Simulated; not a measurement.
# Magnetic state of 1 ML Cr on Mo(001), 2 substrate layers from several starts

Does 1 ML Cr on Mo(001), 2 substrate layers prefer parallel or opposed moments?

Main program and level: unnamed code; PBE; plane-wave spin-polarised DFT, collinear, PAW, self-consistent single point; PAW set soft_1.

## 1. Set-up

The cell holds 3 atoms: 2 Mo and 1 Cr. Cell: a = 3.147 Å, b = 3.147 Å, c = 16.999 Å, α = 90.0°, β = 90.0°, γ = 90.0°. pseudomorphic film on a typed substrate lattice, hard-sphere layer spacings, unrelaxed, 14 A of vacuum. Vacuum lies along c.

## 2. Start 1: ferro +

The first start has every moment pointing the same way.

input.yaml reads:

```yaml
crystal:
  lattice:
    - [3.14683, 0.0, 0.0]
    - [0.0, 3.14683, 0.0]
    - [0.0, 0.0, 16.998952]
  atoms:
    - { symbol: Mo, position: [0.0, 0.0, 0.41179] }
    - { symbol: Mo, position: [0.5, 0.5, 0.50435] }
    - { symbol: Cr, position: [0.0, 0.0, 0.58821], spin: 2.5 }
magnetization:
  spin_polarized: true
kpoints:
  mp_grid: { grid: [12, 12, 1] }
hamiltonian:
  xc: pbe
  pseudopotentials: { kind: paw, paw: { folder: soft_1 } }
scf:
  occupations: { method: fermi_dirac, width: 0.15 }
  lower_state_search: "off"
checkpoint:
  write: ground.run
  compress: false
  write_wavefunctions: false
  write_every: 100000
output:
  write_density: true
  write_potential: true
  elf: true
  volumetric_format: npy
```

Launch:

```bash
$ dft run input.yaml --threads 4 --pin off --max-ram 8192MiB --backend cpu --events-out ev --progress --plain --runs-dir out
```

Numbers of over 12 decimals in the logs are rounded to 6 here.

Log:

```text
band count auto-derived: 28 (N_el = 42.0; filled up to band 21; 27 by the electrons, moments and atoms)
Engine: dft, aarch64-unknown-linux-gnu
Pseudopotentials: kind: paw
Pseudopotential: Mo, paw, valence charge 14, recommended cutoff 420 eV (normal), soft_1/Mo.paw
Pseudopotential: Cr, paw, valence charge 14, recommended cutoff 420 eV (normal), soft_1/Cr.paw
Functional definition: PBE
  parameter kappa = 0.804
  parameter beta = 0.066725
  exchange = pbe_x(kappa = kappa, mu = beta*pi^2/3)
  correlation = pbe_c(beta = beta)
Crystal: 3 atoms, lattice volume = 168.333 Å³
Basis set: ecut = 420 eV, 3281 PW (Γ)
Bands: 28, of which v1, the nominal top of the filled ones, is band 21 counted from 1 (20 counted from 0)
Symmetry: 8 space group operations
Space group: P4mm (ITA 99), of the structure as read, at distance tolerance 5.5e-5 Å
Magnetic group: BNS 99.163 (UNI 823), of the structure as read, at distance tolerance 5.5e-5 Å
k-points: 28 of 144
Non-local potential: Mo, projectors of the file, l = 0: 3, l = 1: 2, l = 2: 2, l = 3: 1
Non-local potential: Cr, projectors of the file, l = 0: 3, l = 1: 2, l = 2: 3, l = 3: 1
PAW form: soft (Blöchl's): semilocal exchange-correlation on the pseudo side does not see the compensation charge
PAW one-centre angular grid: Mo, 590 points (default); XC on 64 Gauss nodes
PAW one-centre angular grid: Cr, 590 points (default); XC on 64 Gauss nodes
Initial density: superposition of atomic densities (neutral atoms: chi_scale 0, normalization atom)
Starting moments: Σ|m| = 2.5 μB on 1 of 3 sites
Initial wavefunctions: pseudopotential atomic-orbital guess
Functional: x = pbe(κ = 0.804, μ = 0.219515), c = pbe(β = 0.066725)
SCF iter   1: F=—  HF=-13289.940758 eV  |F-HF|=—  |Δ(HF+E_count)|=         —  Δρ=8.15e-2 (↑8.15e-2 ↓3.16e-2)  dr2=4.15e1  dr2_m=1.40e0  M=1.645 μB ∫|m|=1.997 μB  β_m=0.30  ethr=3.10e-3  ⟨swp⟩=7.1  Hψ=7132  notcnv=0
preconditioner: auto → LDOS  [metal: Δε(μ)=0.003 eV  Ē_g=4.294 eV  σ=0.150 eV  W_gap=0.01  n_scr=30 (ndim 8)  ℏωp=12.1 eV  f_vac=0.590  D(μ)=4.40/eV (n_scr^D=30)]
spin=Collinear: LDOS preconditioning applied to the charge; magnetization (m = ρ↑ − ρ↓) channel mixes plain (no charge-response kernel on spin).
SCF iter   2: F=—  HF=-13286.860895 eV  |F-HF|=—  |Δ(HF+E_count)|=    3.08e0  Δρ=4.25e-2 (↑4.25e-2 ↓2.35e-2)  dr2=1.60e1  dr2_m=2.62e-1  M=1.916 μB ∫|m|=2.396 μB  β_m=0.30  ethr=3.10e-3  ⟨swp⟩=3.4  Hψ=3902  notcnv=0
SCF iter   3: F=—  HF=-13285.721731 eV  |F-HF|=—  |Δ(HF+E_count)|=    1.14e0  Δρ=1.21e-2 (↑1.21e-2 ↓9.55e-3)  dr2=8.20e-1  dr2_m=8.45e-2  M=2.317 μB ∫|m|=2.950 μB  β_m=1.00  ethr=3.10e-3  ⟨swp⟩=3.4  Hψ=3568  notcnv=0
SCF iter   4: F=—  HF=-13285.822800 eV  |F-HF|=—  |Δ(HF+E_count)|=   1.01e-1  Δρ=8.04e-3 (↑6.15e-3 ↓8.04e-3)  dr2=6.31e-1  dr2_m=6.01e-3  M=2.381 μB ∫|m|=3.207 μB  β_m=1.00  ethr=1.95e-3  ⟨swp⟩=2.2  Hψ=2907  notcnv=0
SCF iter   5: F=—  HF=-13285.833783 eV  |F-HF|=—  |Δ(HF+E_count)|=   1.10e-2  Δρ=5.19e-3 (↑5.19e-3 ↓4.48e-3)  dr2=1.92e-2  dr2_m=3.11e-2  M=2.537 μB ∫|m|=3.478 μB  β_m=1.00  ethr=1.50e-3  ⟨swp⟩=2.0  Hψ=1812  notcnv=0
SCF iter   6: F=—  HF=-13285.847962 eV  |F-HF|=—  |Δ(HF+E_count)|=   1.42e-2  Δρ=3.76e-3 (↑3.76e-3 ↓1.48e-3)  dr2=4.50e-2  dr2_m=8.91e-3  M=2.622 μB ∫|m|=3.636 μB  β_m=1.00  ethr=4.56e-5  ⟨swp⟩=2.9  Hψ=2970  notcnv=0
SCF iter   7: F=—  HF=-13285.863648 eV  |F-HF|=—  |Δ(HF+E_count)|=   1.57e-2  Δρ=3.22e-3 (↑3.22e-3 ↓9.37e-4)  dr2=5.09e-2  dr2_m=3.91e-3  M=2.674 μB ∫|m|=3.738 μB  β_m=0.30  ethr=4.56e-5  ⟨swp⟩=1.4  Hψ=1604  notcnv=0
Mixer restart at iter 7: flushing history
spin-set hold released at iteration 7 (site moments contracting): the magnetisation degrees of freedom join the quasi-Newton model from the next iteration; the mixer history was flushed
SCF iter   8: F=—  HF=-13285.879502 eV  |F-HF|=—  |Δ(HF+E_count)|=   1.59e-2  Δρ=2.85e-3 (↑2.85e-3 ↓9.24e-4)  dr2=3.87e-2  dr2_m=3.99e-3  M=2.691 μB ∫|m|=3.774 μB  β_m=0.60  ethr=4.56e-5  ⟨swp⟩=1.1  Hψ=1580  notcnv=0
SCF iter   9: F=—  HF=-13285.898219 eV  |F-HF|=—  |Δ(HF+E_count)|=   1.87e-2  Δρ=1.76e-3 (↑1.76e-3 ↓5.27e-4)  dr2=7.49e-3  dr2_m=1.76e-3  M=2.761 μB ∫|m|=3.925 μB  β_m=0.77  ethr=4.56e-5  ⟨swp⟩=2.1  Hψ=2424  notcnv=0
SCF iter  10: F=—  HF=-13285.898468 eV  |F-HF|=—  |Δ(HF+E_count)|=   2.49e-4  Δρ=6.74e-4 (↑6.74e-4 ↓3.72e-4)  dr2=9.60e-4  dr2_m=2.61e-4  M=2.775 μB ∫|m|=3.975 μB  β_m=0.76  ethr=1.78e-5  ⟨swp⟩=2.1  Hψ=2077  notcnv=0
SCF iter  11: F=—  HF=-13285.898685 eV  |F-HF|=—  |Δ(HF+E_count)|=   2.17e-4  Δρ=2.51e-4 (↑2.51e-4 ↓1.97e-4)  dr2=5.43e-5  dr2_m=7.39e-5  M=2.779 μB ∫|m|=3.981 μB  β_m=0.88  ethr=2.29e-6  ⟨swp⟩=2.1  Hψ=2434  notcnv=0
SCF iter  12: F=—  HF=-13285.898842 eV  |F-HF|=—  |Δ(HF+E_count)|=   1.57e-4  Δρ=1.61e-4 (↑1.50e-4 ↓1.61e-4)  dr2=1.80e-5  dr2_m=3.40e-5  M=2.787 μB ∫|m|=3.997 μB  β_m=0.94  ethr=1.29e-7  ⟨swp⟩=3.5  Hψ=3266  notcnv=0
SCF iter  13: F=—  HF=-13285.898933 eV  |F-HF|=—  |Δ(HF+E_count)|=   9.08e-5  Δρ=1.05e-4 (↑1.05e-4 ↓8.00e-5)  dr2=3.23e-5  dr2_m=9.68e-6  M=2.804 μB ∫|m|=4.023 μB  β_m=0.90  ethr=4.29e-8  ⟨swp⟩=2.7  Hψ=3079  notcnv=0
SCF iter  14: F=—  HF=-13285.898950 eV  |F-HF|=—  |Δ(HF+E_count)|=   1.73e-5  Δρ=4.01e-5 (↑3.06e-5 ↓4.01e-5)  dr2=6.70e-6  dr2_m=1.58e-6  M=2.813 μB ∫|m|=4.039 μB  β_m=0.95  ethr=4.29e-8  ⟨swp⟩=2.5  Hψ=2953  notcnv=0
SCF iter  15: F=—  HF=-13285.898953 eV  |F-HF|=—  |Δ(HF+E_count)|=   3.10e-6  Δρ=2.17e-5 (↑2.17e-5 ↓2.05e-5)  dr2=1.14e-6  dr2_m=5.38e-7  M=2.816 μB ∫|m|=4.042 μB  β_m=0.98  ethr=1.59e-8  ⟨swp⟩=2.1  Hψ=2283  notcnv=0
SCF iter  16: F=—  HF=-13285.898954 eV  |F-HF|=—  |Δ(HF+E_count)|=   8.66e-7  Δρ=1.74e-5 (↑1.74e-5 ↓4.74e-6)  dr2=7.18e-7  dr2_m=9.52e-8  M=2.818 μB ∫|m|=4.044 μB  β_m=0.86  ethr=2.72e-9  ⟨swp⟩=2.5  Hψ=2976  notcnv=0
SCF iter  17: F=-13285.898954 eV  HF=-13285.898954 eV  |F-HF|=2.00e-9  |Δ(HF+E_count)|=   4.12e-8  Δρ=8.93e-7 (↑8.93e-7 ↓7.73e-7)  dr2=1.86e-9  dr2_m=7.52e-10  M=2.818 μB ∫|m|=4.045 μB  ethr=2.38e-10  ⟨swp⟩=3.8  Hψ=5435  notcnv=0
SCF 1 converged in 17 iterations: F = -13285.898954 eV  dr2 = 1.86e-9
  greatest PAW one-centre occupation: 1.000 electrons in one spin orbital (limit 2), on the Cr atom at site 2 (counted from 0), in its partial waves of l = 0
WARN: The output density's exchange-correlation potential varies sharply where the density is thin. Do not read a vacuum level from v_tot or v_xc, or from such a field of the output density. On a cell that repeats whose density bears no net charge and no dipole along the vacuum's axis use v_es (v_loc + v_h of the components); under efield.dipole_correction with no amplitude use v_es + v_field, which holds any externa [...]
SCF converged after 17 iterations
Magnetization: 2.8184 μB (22.4092 up, 19.5908 down)
Absolute magnetization: 4.0459 μB (∫|ρ↑−ρ↓|, with the PAW one-centre terms)
Spin contamination: 0.4399 ħ² per cell (⟨S²⟩ above its minimum at these occupations)
Per-site moments (μB) at R_I (Å): [(0.260117, 1.124161), (-0.486165, 1.090078), (2.715289, 1.090078)]
Free energy (F): -13285.898954 eV
Harris-Foulkes:  -13285.898954 eV  (|F-HF|=2.00e-9)
Internal energy: -13285.575575 eV  (E = F + TS)
E sigma→0 (E₀):  -13285.737265 eV
Entropy (-TS):   -0.323379 eV (-107.793 meV/atom)
Fermi energy:    2.438187 eV
--- Per-component energies (eV) ---
  E_band       = -992.650451
  E_kinetic    = 1136.904675
  E_local      = -27996.601747  (includes V_loc(G=0)·N_el)
  E_nonlocal   = 347.462496
  E_hartree    = 13346.778440
  E_xc         = -461.139947
  E_vxc        = -577.066727  (∫ρ·V_xc dr)
  E_paw        = -7647.225322  (= ΣΔE_a)
  E_vpaw       = -596.905001  (= ΣTr[D̂ρ^β])
  E_aug_tail   = 0.000905  (compensation charges beyond the density's cutoff)
  E_ewald      = 7988.244925
  E_smearing   = -0.323379  (= −TS)
  E_closure    = -0.000000  (closes the sum)
  Σ components = -13285.898954   (vs F -13285.898954, Δ=0.00e0)
--- Band table (eV; the first three rows and the last of 56) ---
  k-point 0 ↑: bands = [... 17 lower, 1.3140, 1.3140, 1.3983, 1.6980, 2.0685, 2.0685, 2.3143, 3.0114, ... 3 higher]
  k-point 1 ↑: bands = [... 17 lower, 1.1884, 1.2601, 1.3127, 1.7467, 1.9290, 2.1729, 2.5738, 2.9254, ... 3 higher]
  k-point 2 ↑: bands = [... 17 lower, 0.8855, 1.0534, 1.1508, 1.8032, 2.0070, 2.2953, 2.6681, 2.9726, ... 3 higher]
  k-point 27 ↓: bands = [... 17 lower, 1.6553, 1.7518, 3.9868, 4.0896, 4.0896, 4.7055, 4.7250, 4.9033, ... 3 higher]
```

The job ended after 19 s (4 threads of Arm Neoverse N1, shared host; peak memory 0.6 GiB).

Site moment by atom:

| atom | site moment (μB) |
| --- | --- |
| Mo1 | 0.26 |
| Mo2 | -0.49 |
| Cr3 | 2.72 |

The run ends ferromagnetic, with moments up to 2.72 μB.

Spin density in the ca plane at fractional y = 0.000, with atoms of Mo and Cr within 0.2 Å of it.

Values in e/Å³, 5 rows by 16 columns, each cell a mean:
```
0.0 0.0 0.0 0.0 0.0 0.0 0.1 0.0 0.1 1.3 0.2 0.0 0.0 0.0 0.0 0.0
0.0 0.0 0.0 0.0 0.0 0.0 0.0 0.0 0.0 0.1 0.0 0.0 0.0 0.0 0.0 0.0
0.0 0.0 0.0 0.0 0.0 0.0 0.0 0.0 0.0 0.0 0.0 0.0 0.0 0.0 0.0 0.0
0.0 0.0 0.0 0.0 0.0 0.0 0.0 0.0 0.0 0.2 0.1 0.0 0.0 0.0 0.0 0.0
0.0 0.0 0.0 0.0 0.0 0.0 0.1 0.0 0.2 2.1 0.2 0.0 0.0 0.0 0.0 0.0
```
Columns run along c (17.0 Å), rows up along a (3.1 Å). Atoms in or near the plane, at fractional coordinates: Mo at (0.41, 0.00), Cr at (0.59, 0.00).

Valence density in the ca plane at fractional y = 0.000, with atoms of Mo and Cr within 0.2 Å of it. It is the smooth field of the valence electrons, not physical close to the nuclei.

Values in e/Å³, 5 rows by 16 columns, each cell a mean:
```
 0  0  0  0  0  0  4  1  1  7  0  0  0  0  0  0
 0  0  0  0  0  0  1  0  0  0  0  0  0  0  0  0
 0  0  0  0  0  0  0  0  0  0  0  0  0  0  0  0
 0  0  0  0  0  0  1  1  0  1  0  0  0  0  0  0
 0  0  0  0  0  0  5  2  1 11  1  0  0  0  0  0
```
Columns run along c (17.0 Å), rows up along a (3.1 Å). Atoms in or near the plane, at fractional coordinates: Mo at (0.41, 0.00), Cr at (0.59, 0.00).

ELF in the ca plane at fractional y = 0.000, with atoms of Mo and Cr within 0.2 Å of it. It is the smooth field of the valence electrons, not physical close to the nuclei.

Ten even steps from '0' (0.00) to '9' (0.87), each cell a mean:
```
00000000000000016777424248862111000000000000
00000000000000114665345323431111000000000000
00000000000011222222344432112221000000000000
00000000000012233334444455443321000000000000
00000000000011222223444453222221000000000000
00000000000001112443345422211111000000000000
00000000000000015877334236642111000000000000
00000000000000016757423259963111000000000000
```
Columns run along c (17.0 Å), rows up along a (3.1 Å). Atoms in or near the plane, at fractional coordinates: Mo at (0.41, 0.00), Cr at (0.59, 0.00).

## 3. Start 2: antiferro q=(1/2,1/2,0) +−

Wavevectors q are in fractions of the reciprocal vectors of the first cell as typed.

Now an order with opposed moments, at the same cutoff and smearing.

The cell is doubled to 6 atoms to hold this order.

input.yaml, the sections that differ from step 2:

```yaml
crystal:
  lattice:
    - [6.29366, 0.0, 0.0]
    - [3.14683, 3.14683, 0.0]
    - [0.0, 0.0, 16.998952]
  atoms:
    - { symbol: Mo, position: [0.0, 0.0, 0.41179] }
    - { symbol: Mo, position: [0.5, 0.0, 0.41179] }
    - { symbol: Mo, position: [0.0, 0.5, 0.50435] }
    - { symbol: Mo, position: [0.5, 0.5, 0.50435] }
    - { symbol: Cr, position: [0.0, 0.0, 0.58821], spin: 2.5 }
    - { symbol: Cr, position: [0.5, 0.0, 0.58821], spin: -2.5 }
kpoints:
  mp_grid: { grid: [6, 12, 1] }
# magnetization, hamiltonian, scf, checkpoint: as in step 2
# output: removed
```

Log:

```text
[...]
Crystal: 6 atoms, lattice volume = 336.666 Å³
Basis set: ecut = 420 eV, 6609 PW (Γ)
Bands: 56, of which v1, the nominal top of the filled ones, is band 42 counted from 1 (41 counted from 0)
Symmetry: 8 space group operations
[...]
k-points: 16 of 72
[...]
Starting moments: Σ|m| = 5 μB on 2 of 6 sites
Starting magnetic order: antiferromagnet; a translation exchanges its spin sublattices: spin-degenerate at every k-point
[...]
the translation (0.5, 0, 0) carries every atom to within crystal.symmetry.tolerance of an atom of its element with the starting moment reversed, but both spin channels are solved: the dense FFT box has an odd point count along it
SCF iter   1: F=—  HF=-26579.616611 eV  |F-HF|=—  |Δ(HF+E_count)|=         —  Δρ=6.42e-2 (↑6.42e-2 ↓6.42e-2)  dr2=8.85e1  dr2_m=3.37e0  M=0.000 μB ∫|m|=3.435 μB  β_m=0.30  ethr=3.10e-3  ⟨swp⟩=8.0  Hψ=7980  notcnv=0
[...]
SCF iter  15: F=-26571.450722 eV  HF=-26571.450722 eV  |F-HF|=8.30e-9  |Δ(HF+E_count)|=   3.99e-8  Δρ=1.85e-6 (↑1.83e-6 ↓1.85e-6)  dr2=2.06e-8  dr2_m=7.92e-9  M=-0.000 μB ∫|m|=6.693 μB  ethr=1.19e-10  ⟨swp⟩=1.8  Hψ=4765  notcnv=0
SCF 1 converged in 15 iterations: F = -26571.450722 eV  dr2 = 2.06e-8
[...]
SCF converged after 15 iterations
Magnetization: -0.0000 μB (42.0000 up, 42.0000 down)
Absolute magnetization: 6.7065 μB (∫|ρ↑−ρ↓|, with the PAW one-centre terms)
[...]
Per-site moments (μB) at R_I (Å): [(0.242119, 1.124161), (-0.242124, 1.124161), (1.6175006586158355e-6, 1.090078), (1.6175006586509398e-6, 1.090078), (2.592064, 1.090078), (-2.592083, 1.090078)]
Free energy (F): -26571.450722 eV
[...]
Internal energy: -26570.647013 eV  (E = F + TS)
E sigma→0 (E₀):  -26571.048868 eV
Entropy (-TS):   -0.803710 eV (-133.952 meV/atom)
Fermi energy:    2.386060 eV
[...]
```

Elapsed: 28 s, on 4 threads; peak memory 0.97 GiB.

Site moment by atom:

| atom | site moment (μB) |
| --- | --- |
| Mo1 | 0.24 |
| Mo2 | -0.24 |
| Mo3 | 0.00 |
| Mo4 | 0.00 |
| Cr5 | 2.59 |
| Cr6 | -2.59 |

The run ends antiferromagnetic, with moments up to 2.59 μB, 57.9 meV an atom above the first run in free energy.

## 4. Order 3, typed as antiferro q=(0,1/2,0) +−

A self-consistent run from these starting moments shows which magnetic state they lead to.

This order needs a doubled cell of 6 atoms.

This run holds the same structure in another cell (a 6.294 → 3.147 Å, b 4.450 → 6.294 Å, γ 45.0 → 90.0°).

input.yaml, the sections that differ from step 3:

```yaml
crystal:
  lattice:
    - [3.14683, 0.0, 0.0]
    - [0.0, 6.29366, 0.0]
    - [0.0, 0.0, 16.998952]
  atoms:
    - { symbol: Mo, position: [0.0, 0.0, 0.41179] }
    - { symbol: Mo, position: [0.0, 0.5, 0.41179] }
    - { symbol: Mo, position: [0.5, 0.25, 0.50435] }
    - { symbol: Mo, position: [0.5, 0.75, 0.50435] }
    - { symbol: Cr, position: [0.0, 0.0, 0.58821], spin: 2.5 }
    - { symbol: Cr, position: [0.0, 0.5, 0.58821], spin: -2.5 }
kpoints:
  mp_grid: { grid: [12, 6, 1] }
# magnetization, hamiltonian, scf, checkpoint: as in step 3
```

Log:

```text
[...]
Crystal: 6 atoms, lattice volume = 336.666 Å³
Basis set: ecut = 420 eV, 6559 PW (Γ)
Bands: 56, of which v1, the nominal top of the filled ones, is band 42 counted from 1 (41 counted from 0)
Symmetry: 4 space group operations
[...]
k-points: 28 of 72
[...]
Starting moments: Σ|m| = 5 μB on 2 of 6 sites
[...]
Per-site moments (μB) at R_I (Å): [(-0.090256, 1.124161), (0.090265, 1.124161), (-2.2451057620935563e-6, 1.090078), (-2.2451057618872763e-6, 1.090078), (2.691990, 1.090078), (-2.691993, 1.090078)]
Free energy (F): -26571.646532 eV
[...]
Internal energy: -26570.948467 eV  (E = F + TS)
E sigma→0 (E₀):  -26571.297500 eV
Entropy (-TS):   -0.698065 eV (-116.344 meV/atom)
Fermi energy:    2.400116 eV
[...]
[key lines of the parts left out:]
SCF converged after 17 iterations
Magnetization: 0.0000 μB (42.0000 up, 42.0000 down)
```

Run time: 57 s. Hardware: 4 threads; peak memory 1.1 GiB; 3.7 min of CPU time.

Site moment by atom:

| atom | site moment (μB) |
| --- | --- |
| Mo1 | -0.09 |
| Mo2 | 0.09 |
| Mo3 | 0.00 |
| Mo4 | 0.00 |
| Cr5 | 2.69 |
| Cr6 | -2.69 |

The run ends antiferromagnetic, with moments up to 2.69 μB, 25.2 meV an atom above the first run in free energy.

## 5. The states side by side

Lowest of the starts tried; no proof of the ground state. Ranking, by row:

| typed order | final state | order kept | energy over the lowest (meV an atom) | energy (meV a magnetic atom) | largest moment (μB) | net moment (μB a cell) | atoms |
| --- | --- | --- | --- | --- | --- | --- | --- |
| ferro + | ferromagnetic | yes | 0 | 0 | 2.715 | 2.818 | 3 |
| antiferro q=(0,1/2,0) +- | antiferromagnetic | yes | 25.23 | 75.69 | 2.692 | 0 | 6 |
| antiferro q=(1/2,1/2,0) +- | antiferromagnetic | yes | 57.86 | 173.6 | 2.592 | 0 | 6 |

## 6. Outcome

* lowest state found: ferromagnetic (typed ferro +)
* largest site moment in that state: 2.72 μB
* net moment a cell in that state: 2.82 μB
* next state: antiferromagnetic, 75.7 meV a magnetic atom higher

Of the runs that finished, the ferromagnetic state from the start «ferro +» lies lowest, with moments up to 2.72 μB, 76 meV a magnetic atom below the next, an antiferromagnetic state. The moments on Cr change by no more than 5 % between the orders, so they keep their size. These are free energies at a smearing of 0.15 eV.

What this leaves open: Only free energies at a smearing of 0.15 eV are compared; with states at the Fermi level the differences shift at zero width. Only the starts of this study were tried, which is no proof of the ground state: further patterns and wavevectors are not in the ranking. The self-consistent state leaves out spin–orbit coupling, though moments sit on 4d or 5d atoms. The program's own search for lower states was off in the run that this rests on.

[Logs and program files are shortened in this print: banners, set-up blocks, solver, clock and traceback lines can be left out without a mark of their own.]

[Logs are printed without paths, hosts, clocks, repeated set-up lines and the standing remarks that a program may print on its own settings, such as how far it seeks lower states.]

[Hosts, paths, dates, database ids (printed as entryN), source tags and the programs' standing remarks are cut or masked in the printed files.]

[Where a cell is said to come from a database of computed structures, the database is the Materials Project.]
